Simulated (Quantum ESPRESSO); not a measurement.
# AlIn7As8 (In on 88 % of the Al sites, one arrangement): unfolded bands, part 2 of 2

How much of the parent's band structure survives the second element in AlIn7As8 (In on 88 % of the Al sites, one arrangement)? Spin–orbit coupling is left out of the bands unless a step names it.

Quantum ESPRESSO 7.5; DFT, LDA, plane waves, ultrasoft GBRV pseudopotentials, scalar-relativistic.

So far. Step 3 (Self-consistent run): The run ends at a pressure of -1.31 GPa, with forces up to 0.024 eV/Å. Step 4 (Projected DOS and spectra): The DOS rests on a finite mesh, so a small value at the Fermi level is uncertain. At the Fermi level the DOS is 0.71 states/eV a cell, a small value.

The structure was built from a prototype and need not be the compound's stable phase.

**5. Unfolding onto the small cell**

The bands are solved at chosen points on the fixed potential, and their plane-wave coefficients give each state's weight in the small cell's zone.

File bands.in:

```
&control
  calculation = 'bands'
  prefix = 'pes'
  outdir = './tmp'
  pseudo_dir = './pp'
  verbosity = 'high'
/
&system
  ibrav = 0
  nat = 16
  ntyp = 3
  ecutwfc = 40.0
  ecutrho = 200.0
  occupations = 'smearing'
  nbnd = 89
  smearing = 'fd'
  degauss = 0.00147
/
&electrons
  conv_thr = 9.6e-08
  mixing_beta = 0.5
  electron_maxstep = 120
  diago_full_acc = .true.
/
ATOMIC_SPECIES
In 114.8180 in_lda_v1.4.uspp.F.UPF
Al 26.9815 al_lda_v1.uspp.F.UPF
As 74.9216 as_lda_v1.uspp.F.UPF
CELL_PARAMETERS angstrom
 0.000000000 6.008376880 6.008376880
 6.008376880 0.000000000 6.008376880
 6.008376880 6.008376880 0.000000000
ATOMIC_POSITIONS crystal
In 0.000000000 0.000000000 -0.000000000
In -0.000457300 -0.000457300 0.500457300
In -0.000457300 0.500457300 -0.000457300
In -0.000457300 0.500457300 0.500457300
In 0.500457300 -0.000457300 -0.000457300
In 0.500457300 -0.000457300 0.500457300
In 0.500457300 0.500457300 -0.000457300
Al 0.500000000 0.500000000 0.500000000
As 0.124960830 0.124960830 0.124960830
As 0.124960830 0.124960830 0.625117510
As 0.124960830 0.625117510 0.124960830
As 0.139709450 0.620096850 0.620096850
As 0.625117510 0.124960830 0.124960830
As 0.620096850 0.139709450 0.620096850
As 0.620096850 0.620096850 0.139709450
As 0.620096850 0.620096850 0.620096850
K_POINTS crystal
34
 0.00000000 0.00000000 0.00000000 1
 -0.10000000 -0.10000000 -0.10000000 1
 -0.20000000 -0.20000000 -0.20000000 1
 -0.30000000 -0.30000000 -0.30000000 1
 -0.40000000 -0.40000000 -0.40000000 1
 0.50000000 0.50000000 0.50000000 1
 ! [... 26 more points ...]
 0.12500000 0.12500000 0.25000000 1
 0.06250000 0.06250000 0.12500000 1
```

The run is started by

```
> OMP_NUM_THREADS=1 mpirun -n 8 pw.x -nk 8 -in bands.in > bands.out
```

Elapsed: 2.5 min, on 8 MPI ranks of AMD EPYC 7B13 (Zen 3), shared host.

A(k,E), total over k along the path and E. Zero: Fermi level.

Values in eV⁻¹, 12 rows by 16 columns, each cell a mean:
```
1.15 1.12 1.75 2.10 1.75 1.01 0.11 0.06 0.04 0.08 0.67 0.17 0.47 1.40 1.73 1.77
0.11 0.11 0.18 0.58 0.98 0.79 0.36 0.17 0.08 0.37 0.23 0.14 0.23 0.30 0.61 0.95
0.08 0.10 0.13 0.15 0.15 0.67 1.28 0.92 0.65 0.74 0.60 0.74 0.75 0.75 0.28 0.15
0.49 0.65 0.80 0.62 0.27 0.53 0.29 0.77 1.10 0.72 0.33 0.13 0.10 0.24 0.74 0.33
0.54 0.41 0.37 1.05 1.64 0.33 0.09 0.10 0.14 0.08 0.05 0.05 0.07 0.17 0.55 1.58
1.06 1.36 1.52 1.36 1.72 1.44 0.39 0.10 0.09 0.07 0.06 0.11 0.50 0.83 1.21 1.64
0.79 0.47 0.22 0.54 0.29 0.70 1.35 0.75 0.28 0.26 0.49 0.76 0.50 0.63 0.60 0.35
0.09 0.09 0.26 0.36 0.07 0.47 0.32 1.08 1.52 1.27 0.59 0.26 0.60 0.46 0.53 0.08
0.04 0.07 0.53 0.06 0.03 0.13 0.51 0.12 0.15 0.40 0.80 0.80 0.40 0.49 0.19 0.03
0.06 0.40 0.23 0.02 0.02 0.03 0.35 0.30 0.07 0.08 0.12 0.15 0.42 0.40 0.03 0.02
0.55 0.49 0.04 0.02 0.02 0.02 0.06 0.60 0.44 0.43 0.57 0.73 0.52 0.06 0.02 0.02
0.37 0.06 0.02 0.01 0.01 0.01 0.02 0.08 0.50 0.51 0.37 0.19 0.06 0.02 0.01 0.01
```
Columns: k along the path (Å⁻¹) from 0 to 3.43 (not evenly spaced); rows upwards: E (eV) from -6.7 to 4.68.

Peaks of A(k,E) at the labelled points: for each region the eleven nearest the zero at most, each over 6 % of that point's highest, and the highest may be left out; weight and spread sum the levels within three half widths or 0.3 eV, so near peaks share levels. Peaks of the spectral function:

| point | weight on | E (eV) | A (1/eV) | weight near the peak | rms spread of levels (eV) |
| --- | --- | --- | --- | --- | --- |
| L | total | -5.84 | 1.445 | 1 | 0.079 |
| L | total | -0.94 | 2.568 | 1.964 | 0.105 |
| L | total | 0.86 | 1.45 | 0.983 | 0.104 |
| L | total | 4.64 | 2.361 | 1.964 | 0.129 |
| Γ | total | -0.04 | 5.221 | 3.792 | 0.096 |
| Γ | total | 3.84 | 4.656 | 2.923 | 0.031 |
| X | total | -5.88 | 1.539 | 0.998 | 0.057 |
| X | total | -2.34 | 2.969 | 1.977 | 0.051 |
| X | total | 1.46 | 1.825 | 1.615 | 0.179 |
| X | total | 1.76 | 1.507 | 1.937 | 0.301 |
| X | total | 2.22 | 0.788 | 0.977 | 0.22 |
| U | total | -5.74 | 1.54 | 0.997 | 0.053 |
| U | total | -3.34 | 1.585 | 0.996 | 0.077 |
| U | total | -1.96 | 1.553 | 0.982 | 0.068 |
| U | total | 2 | 1.289 | 0.957 | 0.105 |
| U | total | 3.18 | 0.159 | 0.049 | 0.172 |
| U | total | 4.28 | 1.439 | 0.973 | 0.117 |
| K | total | -5.74 | 1.54 | 0.997 | 0.053 |
| K | total | -3.34 | 1.585 | 0.996 | 0.077 |
| K | total | -1.96 | 1.553 | 0.982 | 0.068 |
| K | total | 2 | 1.289 | 0.957 | 0.105 |
| K | total | 3.18 | 0.159 | 0.049 | 0.172 |
| K | total | 4.28 | 1.439 | 0.973 | 0.117 |

States with weight above 0.08 nearest the zero at L of the zone, within the window kept, -5.9 to 4.7 eV (levels that the program groups as degenerate share a row):

| E (eV) | weight, total |
| --- | --- |
| -5.85 | 0.75 |
| -5.66 | 0.20 |
| -1.12 | 0.72 |
| -0.92 | 0.75 |
| -0.89 | 0.50 |
| 0.85 | 0.72 |
| 1.00 | 0.25 |
| 4.43 | 0.49 |
| 4.60 | 0.73 |

States with weight above 0.08 nearest the zero at Γ of the zone, within the window kept, -5.9 to 4.7 eV (levels that the program groups as degenerate share a row):

| E (eV) | weight, total |
| --- | --- |
| -0.23 | 0.99 |
| -0.01 | 2.80 |
| 3.85 | 2.92 |

States with weight above 0.08 nearest the zero at X of the zone, within the window kept, -5.9 to 4.7 eV (levels that the program groups as degenerate share a row):

| E (eV) | weight, total |
| --- | --- |
| -5.90 | 0.27 |
| -5.88 | 0.67 |
| -2.39 | 0.98 |
| -2.29 | 1.00 |
| 1.44 | 0.96 |
| 1.80 | 0.65 |
| 2.27 | 0.33 |

States with weight above 0.08 nearest the zero at U of the zone, within the window kept, -5.9 to 4.7 eV (levels that the program groups as degenerate share a row):

| E (eV) | weight, total |
| --- | --- |
| -5.75 | 0.85 |
| -5.63 | 0.14 |
| -3.33 | 0.96 |
| -1.97 | 0.93 |
| 1.76 | 0.09 |
| 1.90 | 0.34 |
| 2.06 | 0.45 |
| 4.29 | 0.87 |

**6. Results**

```json
{
 "least gap of the main run, on its meshes and path": "under 0.05 eV or none",
 "weight of the stored levels near the edges (6 eV each way at most) held by levels of under half a state": "20 %, in 8.5 levels a point"
}
```

What this shows: In AlIn7As8 (In on 88 % of the Al sites, one arrangement), 68 % of the unfolded weight of the stored levels near the edges (6 eV each way at most) lies in levels of weight 0.8 or more, which follow one band of the small cell, and 20 % in levels under 0.5; close or degenerate levels can share a band's weight without a visible splitting, and the cell has no clear gap on its mesh. At 21.2 eV the valence spectrum has its highest listed peaks within 10.8 eV at 1.1 eV (As 4p), 2.0 eV (As 4p), 2.7 eV (As 4p) and 5.6 eV (As 4p). At 1486.7 eV the valence spectrum has its highest listed peaks within 13 eV at 1.1 eV (As 4p), 2.0 eV (As 4p), 2.7 eV (As 4p), 5.6 eV (mixed, As 4p leading) and 10.4 eV (As 4s), and the deeper In 4d line at 14.2 eV is higher still (without the spin–orbit splitting that a measurement shows). The shell named is the one with most of the intensity, cross sections included, not always the one with most states there. In the main run, from 1486.7 eV towards hard X-rays the As 4s share grows by 21 points, as its cross section falls more slowly with photon energy than those of the shells it gains on. Semilocal functionals put filled localised shells such as In 4d too near the top of the filled states. Spin–orbit coupling is left out, which matters for the heavy atoms here. Point labels of the unfolded spectra are those of the small cell's ideal zone; band tables of other cells use their own zones, and a strained cell shifts the points a little. One cell of 16 atoms and one direction of each star were sampled; over many such cells the split levels would merge into broadened bands.

[Logs are printed without paths, hosts, clocks, repeated set-up lines and the standing remarks that a program may print on its own settings, such as how far it seeks lower states.]

[Hosts, paths, dates, database ids (printed as entryN), source tags and the programs' standing remarks are cut or masked in the printed files.]

[Maps of the electrostatic potential energy from the unnamed code leave out the sawtooth potential of an applied field or a dipole correction, so their vacuum need not be flat; work functions include it.]
